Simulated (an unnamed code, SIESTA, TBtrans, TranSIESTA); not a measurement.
# Li chain with one B atom in line: electron transport, part 3 of 4

Aim: how much does the transmission of Li chain with one B atom in line hang on the level of theory, and what does each level cost? The current runs along the third cell vector; the first and last atoms are layers of the leads.

SIESTA 5.4.2, TranSIESTA 5.4.2, TBtrans 5.4.2 and the unnamed code; PBE, numerical atomic orbitals (DZP), PseudoDojo norm-conserving files converted to PSML; other levels are named step by step (the session's first sound run).

So far, transmission at the Fermi level: step 4 (transmission at zero bias, case PBE, DZP) 0.169; step 5 (unnamed code, PBE, case plane waves) 0.225. Also open channels of the lead: step 4 0.999.

**6. Self-consistent junction, 0 V, case basis TZP**

This step: PBE, numerical atomic orbitals (TZP), PseudoDojo norm-conserving files converted to PSML; open system by non-equilibrium Green functions (TranSIESTA 5.4.2).

Changed here: basis TZP. A smaller basis is cheaper as a rule and a larger one more complete; the conductance shows what that is worth. The electrode was run again at this level first.

DEV.fdf reads:

```
SystemLabel DEV
NumberOfAtoms 11
NumberOfSpecies 2
%block ChemicalSpeciesLabel
  1 3 Li
  2 5 B
%endblock ChemicalSpeciesLabel
LatticeConstant 1.0 Ang
%block LatticeVectors
  9.000000 0.000000 0.000000
  0.000000 9.000000 0.000000
  0.000000 0.000000 30.859200
%endblock LatticeVectors
AtomicCoordinatesFormat Ang
%block AtomicCoordinatesAndAtomicSpecies
  4.500000 4.500000 1.475000 1
  4.500000 4.500000 4.425000 1
  4.500000 4.500000 7.375000 1
  4.500000 4.500000 10.325000 1
  4.500000 4.500000 13.275000 1
  4.500000 4.500000 15.429600 2
  4.500000 4.500000 17.584200 1
  4.500000 4.500000 20.534200 1
  4.500000 4.500000 23.484200 1
  4.500000 4.500000 26.434200 1
  4.500000 4.500000 29.384200 1
%endblock AtomicCoordinatesAndAtomicSpecies
XC.Functional GGA
XC.Authors PBE
PAO.BasisSize TZP
PAO.EnergyShift 0.01 Ry
PAO.SplitNorm 0.15
Mesh.Cutoff 300 Ry
ElectronicTemperature 300 K
Spin non-polarized
MaxSCFIterations 200
SCF.MustConverge true
SCF.DM.Tolerance 0.002
SCF.H.Tolerance 0.03 eV
TS.SCF.DM.Tolerance 0.0001
TS.SCF.H.Tolerance 2.205e-04 Ry
SCF.Mixer.Method Pulay
SCF.Mixer.Weight 0.1
SCF.Mixer.History 10
WriteMullikenPop 1
PAO.Polarization.NonPerturbative true
%block kgrid.MonkhorstPack
  1 0 0 0.0
  0 1 0 0.0
  0 0 5 0.0
%endblock kgrid.MonkhorstPack
%block TS.Elecs
  Left
  Right
%endblock TS.Elecs
%block TS.Elec.Left
  HS ELEC.TSHS
  DM-init bulk
  chemical-potential Left
  semi-inf-direction -A3
  electrode-position 1
  bulk true
  Eta 0.0001 eV
  Out-of-core true
  tbt.Out-of-core false
%endblock TS.Elec.Left
%block TS.Elec.Right
  HS ELEC.TSHS
  DM-init bulk
  chemical-potential Right
  semi-inf-direction +A3
  electrode-position end -1
  bulk true
  Eta 0.0001 eV
  Out-of-core true
  tbt.Out-of-core false
%endblock TS.Elec.Right
%block TS.ChemPots
  Left
  Right
%endblock TS.ChemPots
%block TS.ChemPot.Left
  mu V/2
  contour.eq
    begin
      C-Left
      T-Left
    end
%endblock TS.ChemPot.Left
%block TS.Contour.C-Left
  part circle
  from -70.0 eV + V/2 to -10 kT + V/2
  points 40
  method g-legendre
%endblock TS.Contour.C-Left
%block TS.Contour.T-Left
  part tail
  from prev to inf
  points 10
  method g-fermi
%endblock TS.Contour.T-Left
%block TS.ChemPot.Right
  mu -V/2
  contour.eq
    begin
      C-Right
      T-Right
    end
%endblock TS.ChemPot.Right
%block TS.Contour.C-Right
  part circle
  from -70.0 eV - V/2 to -10 kT - V/2
  points 40
  method g-legendre
%endblock TS.Contour.C-Right
%block TS.Contour.T-Right
  part tail
  from prev to inf
  points 10
  method g-fermi
%endblock TS.Contour.T-Right
TS.Elecs.Neglect.Principal true
TS.Contours.Eq.Pole 2.5 eV
%block TS.Contours.nEq
  neq
%endblock TS.Contours.nEq
%block TS.Contour.nEq.neq
  part line
  from -|V|/2 - 5 kT to |V|/2 + 5 kT
  delta 0.02 eV
  method mid-rule
%endblock TS.Contour.nEq.neq
SaveElectrostaticPotential true
DM.UseSaveDM true
SolutionMethod transiesta
TS.Voltage 0 eV
TS.SCF.dQ.Converge false
TS.Contours.nEq.Eta 0.005 eV
```

Launch:

```console
OMP_NUM_THREADS=1 mpirun -n 2 siesta DEV.fdf > tzp.scf0.out
```

Output:

```text
[...]
initatomlists: Number of atoms, orbitals, and projectors:     11    87    88
siesta: k-grid: Number of k-points = 3
ts: Voltage                                         =    0.0000 Volts
Attempting to read DM, EDM from TSDE file... Failed...
Attempting to read DM from file... Failed...
InitMesh: MESH = 96 x 96 x 324 = 2985984
[...]
iscf     Eharris(eV)        E_KS(eV)     FreeEng(eV)     dDmax    Ef(eV) dHmax(eV)
[...]
ts-scf:   25    -2107.387976    -2107.395993    -2107.395993  0.000578 -3.372956  0.006478
[...]
ts-q:    14.421     8.485     0.540     8.485     0.540 -0.139E-01
ts-scf:   28    -2107.394635    -2107.394465    -2107.394465  0.000012 -3.372956  0.000328
[...]
SCF Convergence by DM+H criterion
max |DM_out - DM_in|         :     0.0000120582
max |H_out - H_in|      (eV) :     0.0003275951
     Q(TS) - Q(dev)          :    -0.0138675292
SCF cycle converged after 28 iterations
Total charge                  [Q]  :     32.98613
Excess charge                [dQ]  : -1.38675E-02
siesta:         Total =   -2022.736597
siesta:         Fermi =      -3.372956
dhscf: Vacuum level (max, mean) =   -0.095346   -0.144809 eV
Job completed
```

The open region is not held to a fixed charge; it ends 0.014 electron under neutrality, which is small.

**7. Transmission at zero bias, case basis TZP**

This step: PBE, numerical atomic orbitals (TZP), PseudoDojo norm-conserving files converted to PSML; open system by non-equilibrium Green functions (TBtrans 5.4.2).

TBT.fdf reads:

```
TS.Voltage 0 eV
%block TBT.k
  1 0 0 0.0
  0 1 0 0.0
  0 0 1 0.0
%endblock TBT.k
%block TBT.Contour.line
  from -2.0125 eV to 2.0125 eV
  delta 0.025 eV
  method mid-rule
%endblock TBT.Contour.line
TBT.T.Bulk true
TBT.DOS.Gf true
TBT.T.Eig 3
TBT.Elecs.Eta 0.0001 eV
TBT.DOS.A true
TBT.Current.Orb true
%include DEV.fdf
```

Launch:

```console
OMP_NUM_THREADS=1 mpirun -n 2 tbtrans TBT.fdf > tzp.tbt0.out
```

Output:

```text
[set-up: chosen lines alone; mixer, timer, moment and ruler lines and repeats of a warning are left out throughout]
                           *  WELCOME TO TBtrans  *
reinit: Reading from file TBT.fdf
reinit: System Label: DEV
tbt: Number of transport k-points = 1
tbt: Electronic temperature (reference)             =  300.0000 K
tbt: No applied bias
tbt:           >> Electrodes <<
tbt: >> Left
tbt:   Chemical shift                               =    0.000000 eV
tbt:   Electronic temperature                       =  300.000000 K
[...]
tbt:   Chemical shift                               =    0.000000 eV
tbt:   Electronic temperature                       =  300.000000 K
tbt:   Electrode self-energy imaginary Eta          =  0.1000E-03 eV
ts:              >> TBtrans contour <<
 Left principal cell is perfect!
 Right principal cell is perfect!
Region (5): [A]-device
  [ 4 -- 8 ]
  [ 1 -- 3 ]
  [ 4 -- 6 ]
  [ 9 -- 11 ]
  [ 6 -- 8 ]
Region (2): [TRI] device region
tbt: Estimated file size of DEV.TBT.nc: 1.537 MB
[...]
Currents (ensure entire Fermi function window):
Left -> Right, V [V] / I [A]:  0.00000     V /  0.00000     A
Left -> Right, V [V] / P [W]:  0.00000     V /  0.00000     W
```

One spin; set to 0 where a lead has no channel. Table of transmission by energy, zero at the Fermi level:

```csv
energy (eV),transmission
-2.000,0
-1.800,0
-1.600,0
-1.400,0
-1.200,0
-1.000,0
-0.800,0
-0.600,0.321
-0.575,0.324
-0.400,0.289
-0.200,0.221
0.000,0.165
0.200,0.126
0.400,0.100
0.600,0.0824
0.800,0.0692
1.000,0.0572
1.200,0.0431
1.400,0.0225
1.600,0.119
1.800,0.256
2.000,0.345
```

The conductance is 0.165 G0, 2.6 % under that of the case PBE, DZP. At the Fermi level one eigenchannel carries it, with T = 0.16. The thermopower is positive, since T(E) falls through the Fermi level.

**8. The junction at zero bias, case periodic cell**

This step: PBE, numerical atomic orbitals (DZP), PseudoDojo norm-conserving files converted to PSML; periodic run of the junction (SIESTA 5.4.2).

Changed here: periodic cell. A periodic run needs no contour and no self-energies in its cycle; at zero bias it agrees with the open one where the leads screen well.

Changes to DEV.fdf since step 6:

```diff
@@ -29,3 +29,3 @@
 XC.Authors PBE
-PAO.BasisSize TZP
+PAO.BasisSize DZP
 PAO.EnergyShift 0.01 Ry
@@ -37,6 +37,4 @@
 SCF.MustConverge true
-SCF.DM.Tolerance 0.002
-SCF.H.Tolerance 0.03 eV
-TS.SCF.DM.Tolerance 0.0001
-TS.SCF.H.Tolerance 2.205e-04 Ry
+SCF.DM.Tolerance 0.0001
+SCF.H.Tolerance 0.001 eV
 SCF.Mixer.Method Pulay
@@ -134,5 +132,3 @@
 DM.UseSaveDM true
-SolutionMethod transiesta
-TS.Voltage 0 eV
-TS.SCF.dQ.Converge false
-TS.Contours.nEq.Eta 0.005 eV
+SolutionMethod diagon
+TS.HS.Save true
```

Launch:

```console
OMP_NUM_THREADS=1 mpirun -n 2 siesta DEV.fdf > periodic.scf0.out
```

Output:

```text
[...]
initatomlists: Number of atoms, orbitals, and projectors:     11    73    88
siesta: k-grid: Number of k-points = 3
Attempting to read DM from file... Failed...
InitMesh: MESH = 96 x 96 x 324 = 2985984
[...]
iscf     Eharris(eV)        E_KS(eV)     FreeEng(eV)     dDmax    Ef(eV) dHmax(eV)
[...]
scf:   21    -2022.568725    -2022.568494    -2022.625671  0.002889 -3.327970  0.083112
   scf:   22    -2022.568401    -2022.568497    -2022.625901  0.001417 -3.328400  0.032812
   scf:   23    -2022.568244    -2022.568392    -2022.625944  0.000933 -3.328759  0.000354
   scf:   24    -2022.568395    -2022.568393    -2022.625944  0.000012 -3.328759  0.000106
[...]
SCF Convergence by DM+H criterion
max |DM_out - DM_in|         :     0.0000122117
max |H_out - H_in|      (eV) :     0.0001056427
SCF cycle converged after 24 iterations
siesta:         Total =   -2022.568393
siesta:         Fermi =      -3.328759
dhscf: Vacuum level (max, mean) =   -0.036660   -0.093183 eV
Job completed
```

Counted from each run's Fermi level, the end layer's on-site energies lie 0.022 eV from those of the bulk electrode, a small step on average.

**9. T(E) at 0 V, case periodic cell**

This step: PBE, numerical atomic orbitals (DZP), PseudoDojo norm-conserving files converted to PSML; Hamiltonian of the periodic cell between leads' self-energies (TBtrans 5.4.2).

Changes to TBT.fdf since step 7:

```diff
@@ -1,2 +1,3 @@
 TS.Voltage 0 eV
+TBT.HS DEV.TSHS
 %block TBT.k
```

Launch:

```console
OMP_NUM_THREADS=1 mpirun -n 2 tbtrans TBT.fdf > periodic.tbt0.out
```

Output:

```text
[set-up: chosen lines alone; mixer, timer, moment and ruler lines and repeats of a warning are left out throughout]
                           *  WELCOME TO TBtrans  *
reinit: Reading from file TBT.fdf
reinit: System Label: DEV
tbt: Number of transport k-points = 1
tbt: Electronic temperature (reference)             =  300.0000 K
tbt: No applied bias
tbt:           >> Electrodes <<
tbt: >> Left
tbt:   Chemical shift                               =    0.000000 eV
tbt:   Electronic temperature                       =  300.000000 K
[...]
tbt:   Chemical shift                               =    0.000000 eV
tbt:   Electronic temperature                       =  300.000000 K
tbt:   Electrode self-energy imaginary Eta          =  0.1000E-03 eV
ts:              >> TBtrans contour <<
 Left principal cell is perfect!
 Right principal cell is perfect!
Region (5): [A]-device
  [ 4 -- 8 ]
  [ 1 -- 3 ]
  [ 4 -- 6 ]
  [ 9 -- 11 ]
  [ 6 -- 8 ]
Region (2): [TRI] device region
tbt: Estimated file size of DEV.TBT.nc: 1.149 MB
[...]
Currents (ensure entire Fermi function window):
Left -> Right, V [V] / I [A]:  0.00000     V /  0.00000     A
Left -> Right, V [V] / P [W]:  0.00000     V /  0.00000     W
```

One spin; set to 0 where a lead has no channel. Table of transmission by energy, zero at the Fermi level:

```csv
energy (eV),transmission
-2.000,0
-1.800,0
-1.600,0
-1.400,0
-1.200,0
-1.000,0
-0.800,0
-0.600,0.329
-0.575,0.331
-0.400,0.290
-0.200,0.221
0.000,0.168
0.200,0.132
0.400,0.108
0.600,0.0907
0.800,0.0773
1.000,0.0644
1.200,0.0486
1.400,0.0254
1.600,0.133
1.800,0.270
2.000,0.354
```

The conductance is 0.169 G0, within 0.5 % of that of the case PBE, DZP. At the Fermi level one eigenchannel carries it, with T = 0.17. The thermopower is positive, since T(E) falls through the Fermi level.

**10. The junction at zero bias, case basis TZP, energy shift 0.002 Ry**

This step: PBE, numerical atomic orbitals (TZP), PseudoDojo norm-conserving files converted to PSML; open system by non-equilibrium Green functions (TranSIESTA 5.4.2).

Changed here: basis TZP, energy shift 0.002 Ry. A smaller basis is cheaper as a rule and a larger one more complete; the conductance shows what that is worth. The electrode was run again at this level first.

Changes to DEV.fdf since step 8:

```diff
@@ -29,4 +29,4 @@
 XC.Authors PBE
-PAO.BasisSize DZP
-PAO.EnergyShift 0.01 Ry
+PAO.BasisSize TZP
+PAO.EnergyShift 0.002 Ry
 PAO.SplitNorm 0.15
@@ -37,4 +37,6 @@
 SCF.MustConverge true
-SCF.DM.Tolerance 0.0001
-SCF.H.Tolerance 0.001 eV
+SCF.DM.Tolerance 0.002
+SCF.H.Tolerance 0.03 eV
+TS.SCF.DM.Tolerance 0.0001
+TS.SCF.H.Tolerance 2.205e-04 Ry
 SCF.Mixer.Method Pulay
@@ -132,3 +134,5 @@
 DM.UseSaveDM true
-SolutionMethod diagon
-TS.HS.Save true
+SolutionMethod transiesta
+TS.Voltage 0 eV
+TS.SCF.dQ.Converge false
+TS.Contours.nEq.Eta 0.005 eV
```

Launch:

```console
OMP_NUM_THREADS=1 mpirun -n 2 siesta DEV.fdf > long.scf0.out
```

Output:

```text
[...]
initatomlists: Number of atoms, orbitals, and projectors:     11    87    88
siesta: k-grid: Number of k-points = 3
ts: Voltage                                         =    0.0000 Volts
Attempting to read DM, EDM from TSDE file... Failed...
Attempting to read DM from file... Failed...
InitMesh: MESH = 96 x 96 x 324 = 2985984
[...]
iscf     Eharris(eV)        E_KS(eV)     FreeEng(eV)     dDmax    Ef(eV) dHmax(eV)
[...]
ts-scf:    9    -2104.791507    -2104.742270    -2104.742270  0.002239 -3.664469  0.002942
[...]
ts-q:    14.279     8.384     0.651     8.384     0.651 -0.345E-01
ts-scf:   12    -2104.743453    -2104.743320    -2104.743320  0.000013 -3.664469  0.000219
[...]
SCF Convergence by DM+H criterion
max |DM_out - DM_in|         :     0.0000130737
max |H_out - H_in|      (eV) :     0.0002192566
     Q(TS) - Q(dev)          :    -0.0345073822
SCF cycle converged after 12 iterations
Total charge                  [Q]  :     32.96549
Excess charge                [dQ]  : -3.45074E-02
siesta:         Total =   -2024.420454
siesta:         Fermi =      -3.664469
dhscf: Vacuum level (max, mean) =   -0.134983   -0.207171 eV
Job completed
```

The open region is not held to a fixed charge; it ends 0.035 electron under neutrality, which can shift levels.

**11. T(E) at 0 V, case basis TZP, energy shift 0.002 Ry**

This step: PBE, numerical atomic orbitals (TZP), PseudoDojo norm-conserving files converted to PSML; open system by non-equilibrium Green functions (TBtrans 5.4.2).

Changes to TBT.fdf since step 9:

```diff
@@ -1,3 +1,2 @@
 TS.Voltage 0 eV
-TBT.HS DEV.TSHS
 %block TBT.k
```

Launch:

```console
OMP_NUM_THREADS=1 mpirun -n 2 tbtrans TBT.fdf > long.tbt0.out
```

Output:

```text
[set-up: chosen lines alone; mixer, timer, moment and ruler lines and repeats of a warning are left out throughout]
                           *  WELCOME TO TBtrans  *
reinit: Reading from file TBT.fdf
reinit: System Label: DEV
tbt: Number of transport k-points = 1
tbt: Electronic temperature (reference)             =  300.0000 K
tbt: No applied bias
tbt:           >> Electrodes <<
tbt: >> Left
tbt:   Chemical shift                               =    0.000000 eV
tbt:   Electronic temperature                       =  300.000000 K
[...]
Overlap          :  S(20,384)|@R=2 =   0.00
 Right principal cell is extending out with 16 elements:
    Atom 1 connects with atom 3
    Orbital 6 connects with orbital 20
    Hamiltonian value: |H(6,587)|@R=-2 =  0.323E-06 eV
    Overlap          :  S(6,587)|@R=-2 =   0.00
Region (5): [A]-device
  [ 4 -- 8 ]
  [ 1 -- 3 ]
  [ 4 -- 7 ]
  [ 9 -- 11 ]
  [ 5 -- 8 ]
Region (2): [TRI] device region
tbt: Estimated file size of DEV.TBT.nc: 2.514 MB
[...]
Currents (ensure entire Fermi function window):
Left -> Right, V [V] / I [A]:  0.00000     V /  0.00000     A
Left -> Right, V [V] / P [W]:  0.00000     V /  0.00000     W
```

One spin; set to 0 where a lead has no channel. Transmission against energy, zero at the Fermi level:

| energy (eV) | transmission |
| --- | --- |
| -2.000 | 0 |
| -1.800 | 0 |
| -1.600 | 0 |
| -1.400 | 0 |
| -1.200 | 0 |
| -1.000 | 0 |
| -0.800 | 0 |
| -0.625 | 0.382 |
| -0.600 | 0.375 |
| -0.400 | 0.265 |
| -0.200 | 0.190 |
| 0.000 | 0.135 |
| 0.200 | 0.0962 |
| 0.400 | 0.0706 |
| 0.600 | 0.0542 |
| 0.800 | 0.0429 |
| 1.000 | 0.0336 |
| 1.200 | 0.0239 |
| 1.400 | 0.0119 |
| 1.600 | 0.0702 |
| 1.800 | 0.228 |
| 2.000 | 0.283 |

The conductance is 0.136 G0, 20 % under that of the case PBE, DZP. At the Fermi level one eigenchannel carries it, with T = 0.14. The thermopower is positive, since T(E) falls through the Fermi level.

**12. Self-consistent junction, 0 V, case energy shift 0.02 Ry**

This step: PBE, numerical atomic orbitals (DZP), PseudoDojo norm-conserving files converted to PSML; open system by non-equilibrium Green functions (TranSIESTA 5.4.2).

Changed here: energy shift 0.02 Ry. The energy shift sets how far the orbitals reach: a smaller one gives longer tails, which matter for tunnelling. The electrode was run again at this level first.

Changes to DEV.fdf since step 10:

```diff
@@ -29,4 +29,4 @@
 XC.Authors PBE
-PAO.BasisSize TZP
-PAO.EnergyShift 0.002 Ry
+PAO.BasisSize DZP
+PAO.EnergyShift 0.02 Ry
 PAO.SplitNorm 0.15
```

Launch:

```console
OMP_NUM_THREADS=1 mpirun -n 2 siesta DEV.fdf > short.scf0.out
```

Output:

```text
[...]
initatomlists: Number of atoms, orbitals, and projectors:     11    73    88
siesta: k-grid: Number of k-points = 3
ts: Voltage                                         =    0.0000 Volts
Attempting to read DM, EDM from TSDE file... Failed...
Attempting to read DM from file... Failed...
InitMesh: MESH = 96 x 96 x 324 = 2985984
[...]
iscf     Eharris(eV)        E_KS(eV)     FreeEng(eV)     dDmax    Ef(eV) dHmax(eV)
[...]
ts-scf:   19    -2109.446349    -2109.446579    -2109.446579  0.000023 -3.160889  0.006321
[...]
ts-q:    14.514     8.542     0.473     8.542     0.473  0.149E-02
ts-scf:   22    -2109.448032    -2109.448020    -2109.448020  0.000001 -3.160889  0.000044
[...]
SCF Convergence by DM+H criterion
max |DM_out - DM_in|         :     0.0000012304
max |H_out - H_in|      (eV) :     0.0000443726
     Q(TS) - Q(dev)          :     0.0014898571
SCF cycle converged after 22 iterations
Total charge                  [Q]  :     33.00149
Excess charge                [dQ]  :  1.48986E-03
siesta:         Total =   -2020.322750
siesta:         Fermi =      -3.160889
dhscf: Vacuum level (max, mean) =   -0.065448   -0.121526 eV
Job completed
```

The open region is not held to a fixed charge; it ends 0.0015 electron over neutrality, which is small.

**13. T(E) at 0 V, case energy shift 0.02 Ry**

This step: PBE, numerical atomic orbitals (DZP), PseudoDojo norm-conserving files converted to PSML; open system by non-equilibrium Green functions (TBtrans 5.4.2).

TBT.fdf is that of step 11.

Launch:

```console
OMP_NUM_THREADS=1 mpirun -n 2 tbtrans TBT.fdf > short.tbt0.out
```

Output:

```text
[set-up: chosen lines alone; mixer, timer, moment and ruler lines and repeats of a warning are left out throughout]
                           *  WELCOME TO TBtrans  *
reinit: Reading from file TBT.fdf
reinit: System Label: DEV
tbt: Number of transport k-points = 1
tbt: Electronic temperature (reference)             =  300.0000 K
tbt: No applied bias
tbt:           >> Electrodes <<
tbt: >> Left
tbt:   Chemical shift                               =    0.000000 eV
tbt:   Electronic temperature                       =  300.000000 K
[...]
tbt:   Electronic temperature                       =  300.000000 K
tbt:   Electrode self-energy imaginary Eta          =  0.1000E-03 eV
ts:              >> TBtrans contour <<
 Left principal cell is perfect!
 Right principal cell is perfect!
Region (5): [A]-device
  [ 4 -- 8 ]
  [ 1 -- 3 ]
  [ 4 -- 5 ]
  [ 9 -- 11 ]
  [ 7 -- 8 ]
Region (3): [TRI] device region
tbt: Estimated file size of DEV.TBT.nc: 829.582 kB
[...]
Currents (ensure entire Fermi function window):
Left -> Right, V [V] / I [A]:  0.00000     V /  0.00000     A
Left -> Right, V [V] / P [W]:  0.00000     V /  0.00000     W
```

One spin; set to 0 where a lead has no channel. The transmission by energy, zero at the Fermi level:

| energy (eV) | transmission |
| --- | --- |
| -2.000 | 0 |
| -1.900 | 0 |
| -1.800 | 0 |
| -1.700 | 0 |
| -1.600 | 0 |
| -1.500 | 0 |
| -1.400 | 0 |
| -1.300 | 0 |
| -1.200 | 0 |
| -1.100 | 0 |
| -1.000 | 0 |
| -0.900 | 0 |
| -0.800 | 0 |
| -0.700 | 0.138 |
| -0.600 | 0.225 |
| -0.500 | 0.258 |
| -0.425 | 0.262 |
| -0.400 | 0.261 |
| -0.300 | 0.246 |
| -0.200 | 0.222 |
| -0.100 | 0.194 |
| 0.000 | 0.168 |
| 0.100 | 0.145 |
| 0.200 | 0.126 |
| 0.300 | 0.111 |
| 0.400 | 0.0986 |
| 0.500 | 0.0885 |
| 0.600 | 0.0802 |
| 0.700 | 0.0732 |
| 0.800 | 0.0670 |
| 0.900 | 0.0611 |
| 1.000 | 0.0549 |
| 1.100 | 0.0477 |
| 1.200 | 0.0386 |
| 1.300 | 0.0260 |
| 1.400 | 0.00798 |
| 1.500 | 0 |
| 1.600 | 0.0329 |
| 1.700 | 0.122 |
| 1.800 | 0.203 |
| 1.900 | 0.275 |
| 2.000 | 0.340 |

The conductance is 0.169 G0, 0.54 % under that of the case PBE, DZP. At the Fermi level one eigenchannel carries it, with T = 0.17. The thermopower is positive, since T(E) falls through the Fermi level.

(Part 3 of 4 ends here.)

[Logs are printed without paths, hosts, clocks, repeated set-up lines and the standing remarks that a program may print on its own settings, such as how far it seeks lower states.]

[Hosts, paths, dates, database ids (printed as entryN), source tags and the programs' standing remarks are cut or masked in the printed files.]

[The hand estimate by Mott's formula is printed only where it lies within 25 % of the full integral.]
